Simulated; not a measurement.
# Photoemission of amorphous Si3N4, part 2 of 8

Wanted: XPS lines and valence band of amorphous Si3N4, from a random start taken through short hot and cool dynamics.

DFT, PBEsol, plane-wave PAW, scalar-relativistic; PAW set soft_1.

So far: Starting point; Relaxation.

## (3) Dynamics at 3500 K

A short run with the thermostat set to 3500 K, starting from rest and too brief to equilibrate, lets the random network rearrange; the cutoff and mesh are cut down, since only a plausible structure is wanted. It starts from the last accepted geometry of the run before, which hadn't met its force target.

The input, input.yaml:

```yaml
crystal:
  lattice:
    - [7.8404173681, 0.0, 0.0]
    - [0.0, 7.8404173681, 0.0]
    - [0.0, 0.0, 7.8404173681]
  atoms:
    - { symbol: Si, position: [0.69358629, 0.84484597, 0.84412738] }
    - { symbol: Si, position: [0.27949252, 0.3419934, 0.88679424] }
    - { symbol: Si, position: [0.10120405, 0.82922703, 0.92211111] }
    - { symbol: Si, position: [0.54322784, 0.27824054, 0.20007404] }
    - { symbol: Si, position: [0.20907446, 0.47608448, 0.55555346] }
    - { symbol: Si, position: [0.53662615, 0.87303898, 0.25131264] }
    - { symbol: Si, position: [0.19695329, 0.62393043, 0.11731391] }
    - { symbol: Si, position: [0.96942199, 0.69585964, 0.53004959] }
    - { symbol: Si, position: [0.68914852, 0.04631093, 0.4527634] }
    - { symbol: Si, position: [0.33328723, 1.11903482, 0.55475108] }
    - { symbol: Si, position: [0.82586177, 0.83679818, 0.19776065] }
    - { symbol: Si, position: [0.51558135, 0.21337882, 0.75720599] }
    - { symbol: Si, position: [0.83803128, 0.14297644, 0.95233093] }
    - { symbol: Si, position: [0.18913674, 0.10784566, 0.22498101] }
    - { symbol: Si, position: [0.61862153, 0.52616446, 0.52494807] }
    - { symbol: Si, position: [0.89153927, 0.39529694, 0.77588931] }
    - { symbol: Si, position: [0.58604444, 0.61462162, 0.00607072] }
    - { symbol: Si, position: [0.89252149, 0.34630236, 0.23698164] }
    - { symbol: "N", position: [0.74378668, 0.83777747, 0.5360758] }
    - { symbol: "N", position: [-0.05086464, 0.68334283, 0.30059841] }
    - { symbol: "N", position: [0.60389298, 0.05454595, 0.91966584] }
    - { symbol: "N", position: [0.11634534, 0.40364956, 0.75273314] }
    - { symbol: "N", position: [0.23371728, 0.91622903, 0.58500138] }
    - { symbol: "N", position: [0.22142163, 0.92597532, 0.10926867] }
    - { symbol: "N", position: [0.18939897, 0.25781255, 0.43728731] }
    - { symbol: "N", position: [0.32402931, 0.7991345, 0.19309189] }
    - { symbol: "N", position: [0.67657457, 0.37098178, 0.36554712] }
    - { symbol: "N", position: [0.88293106, 0.90850317, 0.9798282] }
    - { symbol: "N", position: [0.3678155, 0.52906291, -0.01406877] }
    - { symbol: "N", position: [0.74366794, 0.46620847, -0.05349639] }
    - { symbol: "N", position: [0.74090214, 0.32168173, 0.06613436] }
    - { symbol: "N", position: [0.61164933, 0.74068621, 0.45566044] }
    - { symbol: "N", position: [0.18493416, 0.26761458, 0.0699163] }
    - { symbol: "N", position: [0.02150753, 0.52827341, 0.23106219] }
    - { symbol: "N", position: [0.46072994, 0.48443365, 0.15347627] }
    - { symbol: "N", position: [0.111585, 0.89951308, 0.4846455] }
    - { symbol: "N", position: [0.36548667, 0.18251235, 0.3439433] }
    - { symbol: "N", position: [0.42483925, 0.46869916, 0.60364082] }
    - { symbol: "N", position: [0.01227843, 0.19678468, 0.11405668] }
    - { symbol: "N", position: [0.80891599, 0.22721673, 0.40202056] }
    - { symbol: "N", position: [0.54202842, 0.06686902, 0.10488434] }
    - { symbol: "N", position: [0.82538374, 0.52877938, 0.61516827] }
kpoints:
  mp_grid: { grid: [1, 1, 1] }
scf:
  occupations: { method: fermi_dirac, width: 0.1 }
  n_extra_bands: 27
hamiltonian:
  xc: pbesol
  pseudopotentials: { kind: paw, paw: { folder: soft_1 }, xc_functional: pbe }
output:
  forces: true
basis:
  ecutwfc: 320
md:
  timestep: 1.5
  n_steps: 495
  ensemble: nvt_langevin
  temperature: 3500
  seed: 2
```

On the command line:

```
> dft run input.yaml --threads 8 --pin off --max-ram 23552MiB --backend cpu --events-out ev --progress --plain --runs-dir out
```

Numbers of over 12 decimals in the logs are rounded to 6 here.

The program printed:

```text
Warning: md: disabling space-group detection — thermal motion breaks the input geometry's symmetry, so no spatial operation reduces the k-mesh or symmetrises the density; time reversal is kept, so that k and −k are solved as one point where they differ and the mesh holds both, and exact exchange and, on two spinor components, a DFT+U term hold to it where the run has them: on two components no moment then forms, and  [...]
[...]
Crystal: 42 atoms, lattice volume = 481.967 Å³
Basis set: ecut = 320 eV, 6235 PW (Γ), exchange–correlation on 96×96×96 points (8 copies of the dense FFT grid, shifted against one another)
Bands: 123, of which v1, the nominal top of the filled ones, is band 96 counted from 1 (95 counted from 0)
Symmetry: 1 space group operations
k-points: 1
[...]
SCF iter   1: F=—  HF=-20281.665947 eV  |F-HF|=—  |Δ(HF+E_count)|=         —  Δρ=1.05e-1  dr2=5.07e1  ethr=3.10e-3  ⟨swp⟩=7.0  Hψ=594  notcnv=0
[...]
SCF iter  11: F=-20266.715749 eV  HF=-20266.715749 eV  |F-HF|=9.53e-10  |Δ(HF+E_count)|=   2.21e-8  Δρ=1.13e-6  dr2=6.22e-9  ethr=2.19e-11  ⟨swp⟩=4.0  Hψ=403  notcnv=0
SCF 1 converged in 11 iterations: F = -20266.715749 eV  dr2 = 6.22e-9
[...]
md step     0: t =     0.00 fs  T =     0.0 K  F+E_penalty+E_count = -20266.71574929 eV  E_kin = 0.000000 eV  (11 SCF iters)
[...]
SCF iter   8: F=-20266.711417 eV  HF=-20266.711417 eV  |F-HF|=3.17e-9  |Δ(HF+E_count)|=   1.96e-8  Δρ=1.21e-6  dr2=8.76e-9  ethr=2.19e-11  ⟨swp⟩=4.0  Hψ=393  notcnv=0
SCF 2 converged in 8 iterations: F = -20266.711417 eV  dr2 = 8.76e-9
md step     1: t =     1.50 fs  T =   120.4 K  F+E_penalty+E_count = -20266.71141731 eV  E_kin = 0.653499 eV  (8 SCF iters)
[...]
SCF iter   9: F=-20266.676712 eV  HF=-20266.676712 eV  |F-HF|=6.93e-9  |Δ(HF+E_count)|=   2.63e-8  Δρ=1.24e-6  dr2=1.03e-8  ethr=2.19e-11  ⟨swp⟩=4.0  Hψ=386  notcnv=0
SCF 3 converged in 9 iterations: F = -20266.676712 eV  dr2 = 1.03e-8
[...]
md step     2: t =     3.00 fs  T =   246.5 K  F+E_penalty+E_count = -20266.67671163 eV  E_kin = 1.338154 eV  (9 SCF iters)
[... from here on, the SCF cycles and remarks between the steps are left out ...]
md step     3: t =     4.50 fs  T =   359.1 K  F+E_penalty+E_count = -20266.58282291 eV  E_kin = 1.949290 eV  (9 SCF iters)
md step     4: t =     6.00 fs  T =   394.9 K  F+E_penalty+E_count = -20266.41158297 eV  E_kin = 2.143680 eV  (9 SCF iters)
md step     5: t =     7.50 fs  T =   413.1 K  F+E_penalty+E_count = -20266.18972431 eV  E_kin = 2.242626 eV  (7 SCF iters)
md step     6: t =     9.00 fs  T =   450.4 K  F+E_penalty+E_count = -20265.96295247 eV  E_kin = 2.445365 eV  (8 SCF iters)
md step     7: t =    10.50 fs  T =   501.7 K  F+E_penalty+E_count = -20265.72994403 eV  E_kin = 2.723697 eV  (8 SCF iters)
md step     8: t =    12.00 fs  T =   573.8 K  F+E_penalty+E_count = -20265.46414464 eV  E_kin = 3.115263 eV  (8 SCF iters)
md step     9: t =    13.50 fs  T =   694.7 K  F+E_penalty+E_count = -20265.16325570 eV  E_kin = 3.771618 eV  (8 SCF iters)
md step    10: t =    15.00 fs  T =   725.3 K  F+E_penalty+E_count = -20264.81048754 eV  E_kin = 3.937442 eV  (9 SCF iters)
md step    11: t =    16.50 fs  T =   739.8 K  F+E_penalty+E_count = -20264.44192771 eV  E_kin = 4.016137 eV  (8 SCF iters)
md step    12: t =    18.00 fs  T =   786.0 K  F+E_penalty+E_count = -20264.12905899 eV  E_kin = 4.267004 eV  (8 SCF iters)
md step    13: t =    19.50 fs  T =   841.1 K  F+E_penalty+E_count = -20263.84242466 eV  E_kin = 4.566262 eV  (8 SCF iters)
md step    14: t =    21.00 fs  T =   814.5 K  F+E_penalty+E_count = -20263.55151576 eV  E_kin = 4.421843 eV  (8 SCF iters)
md step    15: t =    22.50 fs  T =   874.9 K  F+E_penalty+E_count = -20263.28460059 eV  E_kin = 4.749983 eV  (8 SCF iters)
md step    16: t =    24.00 fs  T =   971.9 K  F+E_penalty+E_count = -20262.96876031 eV  E_kin = 5.276182 eV  (8 SCF iters)
md step    17: t =    25.50 fs  T =   973.4 K  F+E_penalty+E_count = -20262.58111196 eV  E_kin = 5.284247 eV  (8 SCF iters)
md step    18: t =    27.00 fs  T =   846.0 K  F+E_penalty+E_count = -20262.19251888 eV  E_kin = 4.592796 eV  (8 SCF iters)
md step    19: t =    28.50 fs  T =   835.1 K  F+E_penalty+E_count = -20261.87342352 eV  E_kin = 4.533755 eV  (8 SCF iters)
md step    20: t =    30.00 fs  T =   834.3 K  F+E_penalty+E_count = -20261.54547226 eV  E_kin = 4.529227 eV  (10 SCF iters)
md step    21: t =    31.50 fs  T =   865.6 K  F+E_penalty+E_count = -20261.22727027 eV  E_kin = 4.699189 eV  (8 SCF iters)
md step    22: t =    33.00 fs  T =   938.6 K  F+E_penalty+E_count = -20260.97301343 eV  E_kin = 5.095787 eV  (8 SCF iters)
md step    23: t =    34.50 fs  T =   991.3 K  F+E_penalty+E_count = -20260.74303192 eV  E_kin = 5.381793 eV  (8 SCF iters)
md step    24: t =    36.00 fs  T =  1141.4 K  F+E_penalty+E_count = -20260.53890519 eV  E_kin = 6.196563 eV  (9 SCF iters)
md step    25: t =    37.50 fs  T =  1248.6 K  F+E_penalty+E_count = -20260.41135883 eV  E_kin = 6.778377 eV  (8 SCF iters)
md step    26: t =    39.00 fs  T =  1371.5 K  F+E_penalty+E_count = -20260.34375075 eV  E_kin = 7.445593 eV  (8 SCF iters)
md step    27: t =    40.50 fs  T =  1440.2 K  F+E_penalty+E_count = -20260.29918183 eV  E_kin = 7.818544 eV  (8 SCF iters)
md step    28: t =    42.00 fs  T =  1439.8 K  F+E_penalty+E_count = -20260.18734923 eV  E_kin = 7.816754 eV  (7 SCF iters)
md step    29: t =    43.50 fs  T =  1412.0 K  F+E_penalty+E_count = -20260.01596846 eV  E_kin = 7.665699 eV  (7 SCF iters)
md step    30: t =    45.00 fs  T =  1326.5 K  F+E_penalty+E_count = -20259.78811204 eV  E_kin = 7.201688 eV  (9 SCF iters)
md step    31: t =    46.50 fs  T =  1327.4 K  F+E_penalty+E_count = -20259.50174075 eV  E_kin = 7.206479 eV  (7 SCF iters)
md step    32: t =    48.00 fs  T =  1376.0 K  F+E_penalty+E_count = -20259.19782556 eV  E_kin = 7.470411 eV  (7 SCF iters)
md step    33: t =    49.50 fs  T =  1517.5 K  F+E_penalty+E_count = -20258.85738239 eV  E_kin = 8.238424 eV  (8 SCF iters)
md step    34: t =    51.00 fs  T =  1375.0 K  F+E_penalty+E_count = -20258.43939887 eV  E_kin = 7.464989 eV  (8 SCF iters)
md step    35: t =    52.50 fs  T =  1268.7 K  F+E_penalty+E_count = -20258.00268217 eV  E_kin = 6.887881 eV  (8 SCF iters)
md step    36: t =    54.00 fs  T =  1210.3 K  F+E_penalty+E_count = -20257.60284857 eV  E_kin = 6.570466 eV  (8 SCF iters)
md step    37: t =    55.50 fs  T =  1229.3 K  F+E_penalty+E_count = -20257.30944860 eV  E_kin = 6.674022 eV  (9 SCF iters)
md step    38: t =    57.00 fs  T =  1341.4 K  F+E_penalty+E_count = -20257.14316804 eV  E_kin = 7.282302 eV  (9 SCF iters)
md step    39: t =    58.50 fs  T =  1521.9 K  F+E_penalty+E_count = -20257.05572328 eV  E_kin = 8.262432 eV  (9 SCF iters)
[...]
md step    53: t =    79.50 fs  T =  2102.4 K  F+E_penalty+E_count = -20256.12272428 eV  E_kin = 11.413678 eV  (8 SCF iters)
md step    54: t =    81.00 fs  T =  2143.7 K  F+E_penalty+E_count = -20256.13112922 eV  E_kin = 11.638207 eV  (8 SCF iters)
md step    55: t =    82.50 fs  T =  2207.1 K  F+E_penalty+E_count = -20256.57043319 eV  E_kin = 11.981937 eV  (7 SCF iters)
md step    56: t =    84.00 fs  T =  2309.7 K  F+E_penalty+E_count = -20257.24122289 eV  E_kin = 12.539079 eV  (8 SCF iters)
md step    57: t =    85.50 fs  T =  2511.6 K  F+E_penalty+E_count = -20257.93291415 eV  E_kin = 13.635374 eV  (8 SCF iters)
md step    58: t =    87.00 fs  T =  2745.8 K  F+E_penalty+E_count = -20258.40053316 eV  E_kin = 14.906687 eV  (8 SCF iters)
md step    59: t =    88.50 fs  T =  2804.1 K  F+E_penalty+E_count = -20258.63072263 eV  E_kin = 15.223160 eV  (8 SCF iters)
md step    60: t =    90.00 fs  T =  2993.1 K  F+E_penalty+E_count = -20258.77897651 eV  E_kin = 16.249548 eV  (10 SCF iters)
md step    61: t =    91.50 fs  T =  2981.2 K  F+E_penalty+E_count = -20258.79795403 eV  E_kin = 16.184957 eV  (8 SCF iters)
md step    62: t =    93.00 fs  T =  3019.0 K  F+E_penalty+E_count = -20258.62532382 eV  E_kin = 16.389892 eV  (8 SCF iters)
md step    63: t =    94.50 fs  T =  2954.6 K  F+E_penalty+E_count = -20258.31877002 eV  E_kin = 16.040391 eV  (8 SCF iters)
SCF iter   1: F=—  HF=-20257.963170 eV  |F-HF|=—  |Δ(HF+E_count)|=         —  Δρ=1.75e-3  dr2=1.21e-2  ethr=4.67e-5  ⟨swp⟩=5.0  Hψ=385  notcnv=0  defer=9
[...]
SCF iter   8: F=-20257.961075 eV  HF=-20257.961075 eV  |F-HF|=3.18e-9  |Δ(HF+E_count)|=   9.08e-9  Δρ=9.48e-7  dr2=1.11e-8  ethr=2.19e-11  ⟨swp⟩=4.0  Hψ=394  notcnv=0
SCF 65 converged in 8 iterations: F = -20257.961075 eV  dr2 = 1.11e-8
[...]
md step    64: t =    96.00 fs  T =  2995.1 K  F+E_penalty+E_count = -20257.96107508 eV  E_kin = 16.260370 eV  (8 SCF iters)
SCF iter   1: F=—  HF=-20257.661942 eV  |F-HF|=—  |Δ(HF+E_count)|=         —  Δρ=1.89e-3  dr2=1.08e-2  ethr=6.31e-5  ⟨swp⟩=5.0  Hψ=380  notcnv=0  defer=5
[...]
SCF iter   8: F=-20257.659713 eV  HF=-20257.659713 eV  |
```

Run time: 11 min. Hardware: 8 threads of Arm Neoverse N1, shared host; peak memory 0.5 GiB.

The column dr2 measures how far the density is from self-consistency, as an energy; F and HF (Harris–Foulkes) agree once it is small.

The trajectory, sampled:

| time (fs) | T (K) | potential (meV/atom) |
| --- | --- | --- |
| 0.0 | 0 | 0.0 |
| 49.5 | 1518 | 187.1 |
| 99.0 | 2822 | 220.5 |
| 148.5 | 3138 | 215.1 |
| 198.0 | 2896 | 227.2 |
| 247.5 | 3548 | 165.8 |
| 297.0 | 3821 | 225.6 |
| 346.5 | 4290 | 116.8 |
| 396.0 | 3344 | 205.0 |
| 445.5 | 3388 | 76.3 |
| 495.0 | 2759 | 174.4 |
| 544.5 | 3124 | 148.6 |
| 594.0 | 2948 | 101.8 |
| 643.5 | 3517 | 181.4 |
| 693.0 | 4350 | 115.8 |
| 742.5 | 3922 | 107.1 |

Mean square displacement at the end: Si 3.6 Å², N 4.1 Å².

From the last frames. The pair distribution g(r) by r; read off at these points:

| r (Å) | N–N | N–Si | Si–Si |
| --- | --- | --- | --- |
| 0.03 | 0 | 0 | 0 |
| 0.17 | 0 | 0 | 0 |
| 0.31 | 0 | 0 | 0 |
| 0.45 | 0 | 0 | 0 |
| 0.65 | 0 | 0 | 0 |
| 0.79 | 0 | 0 | 0 |
| 0.93 | 0 | 0 | 0 |
| 1.06 | 0 | 0 | 0 |
| 1.20 | 0.842 | 0 | 0 |
| 1.34 | 0 | 0 | 0 |
| 1.47 | 0.223 | 0.372 | 0 |
| 1.61 | 0.187 | 2.43 | 0 |
| 1.82 | 0.147 | 3.57 | 0 |
| 1.96 | 0 | 1.73 | 0 |
| 2.09 | 0.277 | 0.998 | 0 |
| 2.23 | 0.0976 | 0.879 | 0 |
| 2.37 | 0.520 | 0.780 | 0.924 |
| 2.50 | 1.39 | 0.439 | 1.17 |
| 2.64 | 2.40 | 0.301 | 0.618 |
| 2.85 | 1.59 | 0.220 | 1.06 |
| 2.98 | 2.32 | 0.490 | 2.03 |
| 3.12 | 1.20 | 0.979 | 1.95 |
| 3.26 | 1.42 | 0.838 | 1.30 |
| 3.40 | 1.49 | 0.912 | 1.12 |
| 3.53 | 0.661 | 0.868 | 1.14 |
| 3.67 | 0.486 | 0.901 | 0.897 |
| 3.74 | 1.09 | 0.949 | 0.864 |
| 3.88 | 0.888 | 1.15 | 1.26 |
| 4.01 | 0.768 | 1.25 | 0.509 |
| 4.15 | 0.493 | 1.63 | 0.851 |
| 4.29 | 0.858 | 1.38 | 0.563 |
| 4.42 | 0.508 | 1.38 | 0.727 |
| 4.56 | 1.04 | 0.964 | 0.870 |
| 4.70 | 1.07 | 0.982 | 1.09 |
| 4.84 | 1.24 | 0.885 | 0.904 |
| 5.04 | 0.945 | 0.802 | 0.984 |
| 5.18 | 0.986 | 1.03 | 0.691 |
| 5.32 | 1.23 | 0.881 | 0.748 |
| 5.45 | 1.48 | 0.821 | 1.02 |

Beyond half the shortest lattice vector, 3.9 Å, g(r) counts periodic images.

This step gave:

| Item | Value |
| --- | --- |
| free energy | -20262.2167 eV |
| energy at zero smearing | -20262.0588 eV |
| smearing term TS | 0.3159 eV |
| Fermi energy | 7.967 eV |
| gap by band count | 0.1636 eV |
| symmetry operations | 1 |

(Continued in part 3 of 8.)

[Logs are printed without paths, hosts, clocks, repeated set-up lines and the standing remarks that a program may print on its own settings, such as how far it seeks lower states.]

[Hosts, paths, dates, database ids (printed as entryN), source tags and the programs' standing remarks are cut or masked in the printed files.]

[Maps of the electrostatic potential energy from the program leave out the sawtooth potential of an applied field or a dipole correction, so their vacuum need not be flat; work functions include it.]
